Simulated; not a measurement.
# What Ca3GeS in Imma, a phase reached by a soft mode distorts into, part 3 of 3

Wanted: the energy along a soft mode of Ca3GeS in Imma, a phase reached by a soft mode and the structure at the end.

DFT PBEsol, scalar-relativistic, plane waves, PAW; PAW set soft_1.

So far. Step 4 (The mode frozen in, largest atomic shift 0.32 Å): The run ends at a pressure of 0.03 GPa, with forces up to 0.071 eV/Å. Step 5 (Energy along the mode, all amplitudes (two of the runs …): The lowest of the steps tried is at 0.32 Å, 1.85 meV/atom below the parent; the bottom of the well need not coincide with a step.

The structure was built from a prototype and need not be the compound's stable phase.

**6. Relaxing from the distorted cell (continued)**

ELF in the ac plane of the conventional cell at fractional y = 0.250, with atoms of Ge and Ca within 0.2 Å of it. It is the smooth field of the valence electrons, not physical close to the nuclei.

Ten even steps from '_' (0.04) to '@' (0.85), each cell a mean:
```
::--++####::..**@@@@%%==____==##%%##++--
++++**##**..--@@@@@@@@##..__--**##%%##**
**##%%##++__==@@@@@@@@%%..__::==++******
::--++++--__::##@@@@@@++____............
--....::::____::++++--....::..____::==++
%%==____............::--++++--__::##@@@@
@@%%..__::==++++******######==__--@@@@@@
@@##..__--**##%%##**++**##%%**..--@@@@@@
%%==____==##%%##++--::--++####::..**@@@@
--____..==##%%##++::--::==**%%++....====
______..--**####++::::::==**%%**::______
........::==**##**++====**####**--......
++++--::..::++######****####**--::::--==
####**--....::++##%%%%%%##**--..::--**##
%%%%##**--..::--**######**--....::++##%%
**######**--::::==++++++==::..::==######
====**####++--........::....::==**##**++
::::==**%%**::____________..--**####++::
--::==**%%++....--==::____..==##%%##++::
```
Columns run along a (7.3 Å), rows up along c (7.2 Å), edges of the conventional cell, whose origin can differ from the input's. Atoms in or near the plane, at fractional coordinates: Ge at (0.02, 0.02), Ge at (0.52, 0.48), Ca at (0.45, 0.87), Ca at (0.95, 0.63).

The distorted start has space group Ima2; the relaxation ends in Ima2.

**7. The new phase in its own primitive cell**

The relaxed structure is symmetrised, reduced to its primitive cell and relaxed tightly, as its phonons need.

input.yaml reads:

```yaml
crystal:
  lattice:
    - [-5.2612461893, 3.6085566393, 3.6269222705]
    - [5.2612461893, -3.6085566393, 3.6269222705]
    - [5.2612461893, 3.6085566393, -3.6269222705]
  atoms:
    - { symbol: Ge, position: [0.0032266701, 0.2282963408, 0.2749303294] }
    - { symbol: Ge, position: [0.9533660114, 0.7282963408, 0.7250696706] }
    - { symbol: S, position: [0.5040340137, 0.5040340137, 0.0] }
    - { symbol: S, position: [0.5040340137, 0.0040340137, 0.5] }
    - { symbol: Ca, position: [0.4220725852, 0.7985185216, 0.1235540636] }
    - { symbol: Ca, position: [0.6749644579, 0.2985185216, 0.8764459364] }
    - { symbol: Ca, position: [0.0053149289, 0.1671369542, 0.6864223162] }
    - { symbol: Ca, position: [0.0053149289, 0.8188926127, 0.3381779747] }
    - { symbol: Ca, position: [0.480714638, 0.3188926127, 0.3135776838] }
    - { symbol: Ca, position: [0.480714638, 0.6671369542, 0.6618220253] }
kpoints:
  mp_grid: { grid: [6, 6, 6] }
hamiltonian:
  xc: pbesol
  pseudopotentials: { kind: paw, paw: { folder: soft_1 }, xc_functional: pbe }
scf:
  occupations: { method: fixed }
output:
  forces: true
  stress: true
  eigenvalues: true
relax:
  adjacent_minimum: "off"
  f_tol: 0.001
  max_steps: 60
  cell: { stress_tol: 0.01 }
```

Started as:

```
$ dft run input.yaml --threads 4 --pin off --max-ram 16384MiB --backend cpu --events-out ev --progress --plain --runs-dir out
```

Numbers of over 12 decimals in the logs are rounded to 6 here.

Log:

```text
[...]
Crystal: 10 atoms, lattice volume = 275.436 Å³
Basis set: ecut = 420 eV, 5345 PW (Γ), exchange–correlation on 100×100×100 points (8 copies of the dense FFT grid, shifted against one another)
Bands: 60, of which v1, the nominal top of the filled ones, is band 50 counted from 1 (49 counted from 0)
Symmetry: 4 space group operations
[...]
- { symbol: S, position: [0.504034, 0.00403401, 0.5] }
    - { symbol: Ca, position: [0.4220725852, 0.798519, 0.123554] }
    - { symbol: Ca, position: [0.674964, 0.298519, 0.876446] }
    - { symbol: Ca, position: [0.00531493, 0.167137, 0.6864223162] }
    - { symbol: Ca, position: [0.00531493, 0.8188926127, 0.3381779747] }
    - { symbol: Ca, position: [0.480715, 0.318893, 0.313578] }
    - { symbol: Ca, position: [0.480715, 0.667137, 0.6618220253] }
[key lines of the parts left out:]
SCF converged after 7 iterations
Free energy (F): -21050.503883 eV
Fermi energy:    6.821222 eV
P = ⅓ Tr σ = -0.0002 GPa (-0.002 kbar)
```

Run time: 53 s. Hardware: 4 threads of Arm Neoverse V1, shared host; peak memory 1 GiB.

Little changed from the start: no atom moved by 0.005 Å and no cell edge by 0.1 %.

Numbers from this step:

| Item | Value |
| --- | --- |
| pressure | -1.50e-4 GPa |
| direct gap on mesh | 0.6400 eV |

The largest force component left is 0.24 meV/Å and the pressure is 0.000 GPa, within the tolerances set. The cell now holds 27.54 Å³/atom.

**8. The phases reached**

The phases reached along the modes that were followed are set side by side.

Energies are those of the first relaxation, on the mesh of the frozen mode; space group, volume and gap are those of the last relaxation. Phases, by row:

```
         mode frozen in  space group  energy from parent (meV/atom)  volume (Å³/atom)  gap on mesh (eV)  lowest zone-centre optical mode (cm⁻¹)  largest shift (Å)
                 parent         Imma                              0             27.53             0.595                                       –                  –
q = (0, 0, 0), 40i cm⁻¹         Ima2                          -2.27             27.54              0.64                                       –              0.328
```

**9. Results**

| Property | Result |
| --- | --- |
| unstable mode of the parent | q = (0, 0, 0), 40i cm⁻¹ |
| depth at the lowest point sampled | 1.85 meV/atom |
| largest atomic shift at that point | 0.32 Å |
| space group reached (within 0.01 Å) | Ima2 |
| energy gained over the parent (first relaxation, on the mesh of the frozen mode) | 2.27 meV/atom |
| volume per atom, phase reached | 27.5 Å³ |
| gap on the k-mesh, phase reached | 0.640 eV |

In words: Along this mode the structure falls into Ima2, 2.27 meV/atom below the parent. At the parent's cell the well is 1.854 meV/atom deep on the steps tried, with its lowest point at a shift of 0.32 Å. Relaxing atoms and cell changes the gain by +0.42 meV/atom against the lowest step (energies at zero smearing). The modes of the phase reached were not computed on this path. Each path keeps the symmetry of its pattern, so a lower phase may lie along a pattern not tried. With the field response the log warns that the k mesh is coarse for the force constants too, so the frequencies may not be converged. The PAW files were made for PBE and serve the other functionals too. The starting cell was built on a prototype and not taken from a measurement, so the phase need not exist.

[Logs are printed without paths, hosts, clocks, repeated set-up lines and the standing remarks that a program may print on its own settings, such as how far it seeks lower states.]

[Hosts, paths, dates, database ids (printed as entryN), source tags and the programs' standing remarks are cut or masked in the printed files.]
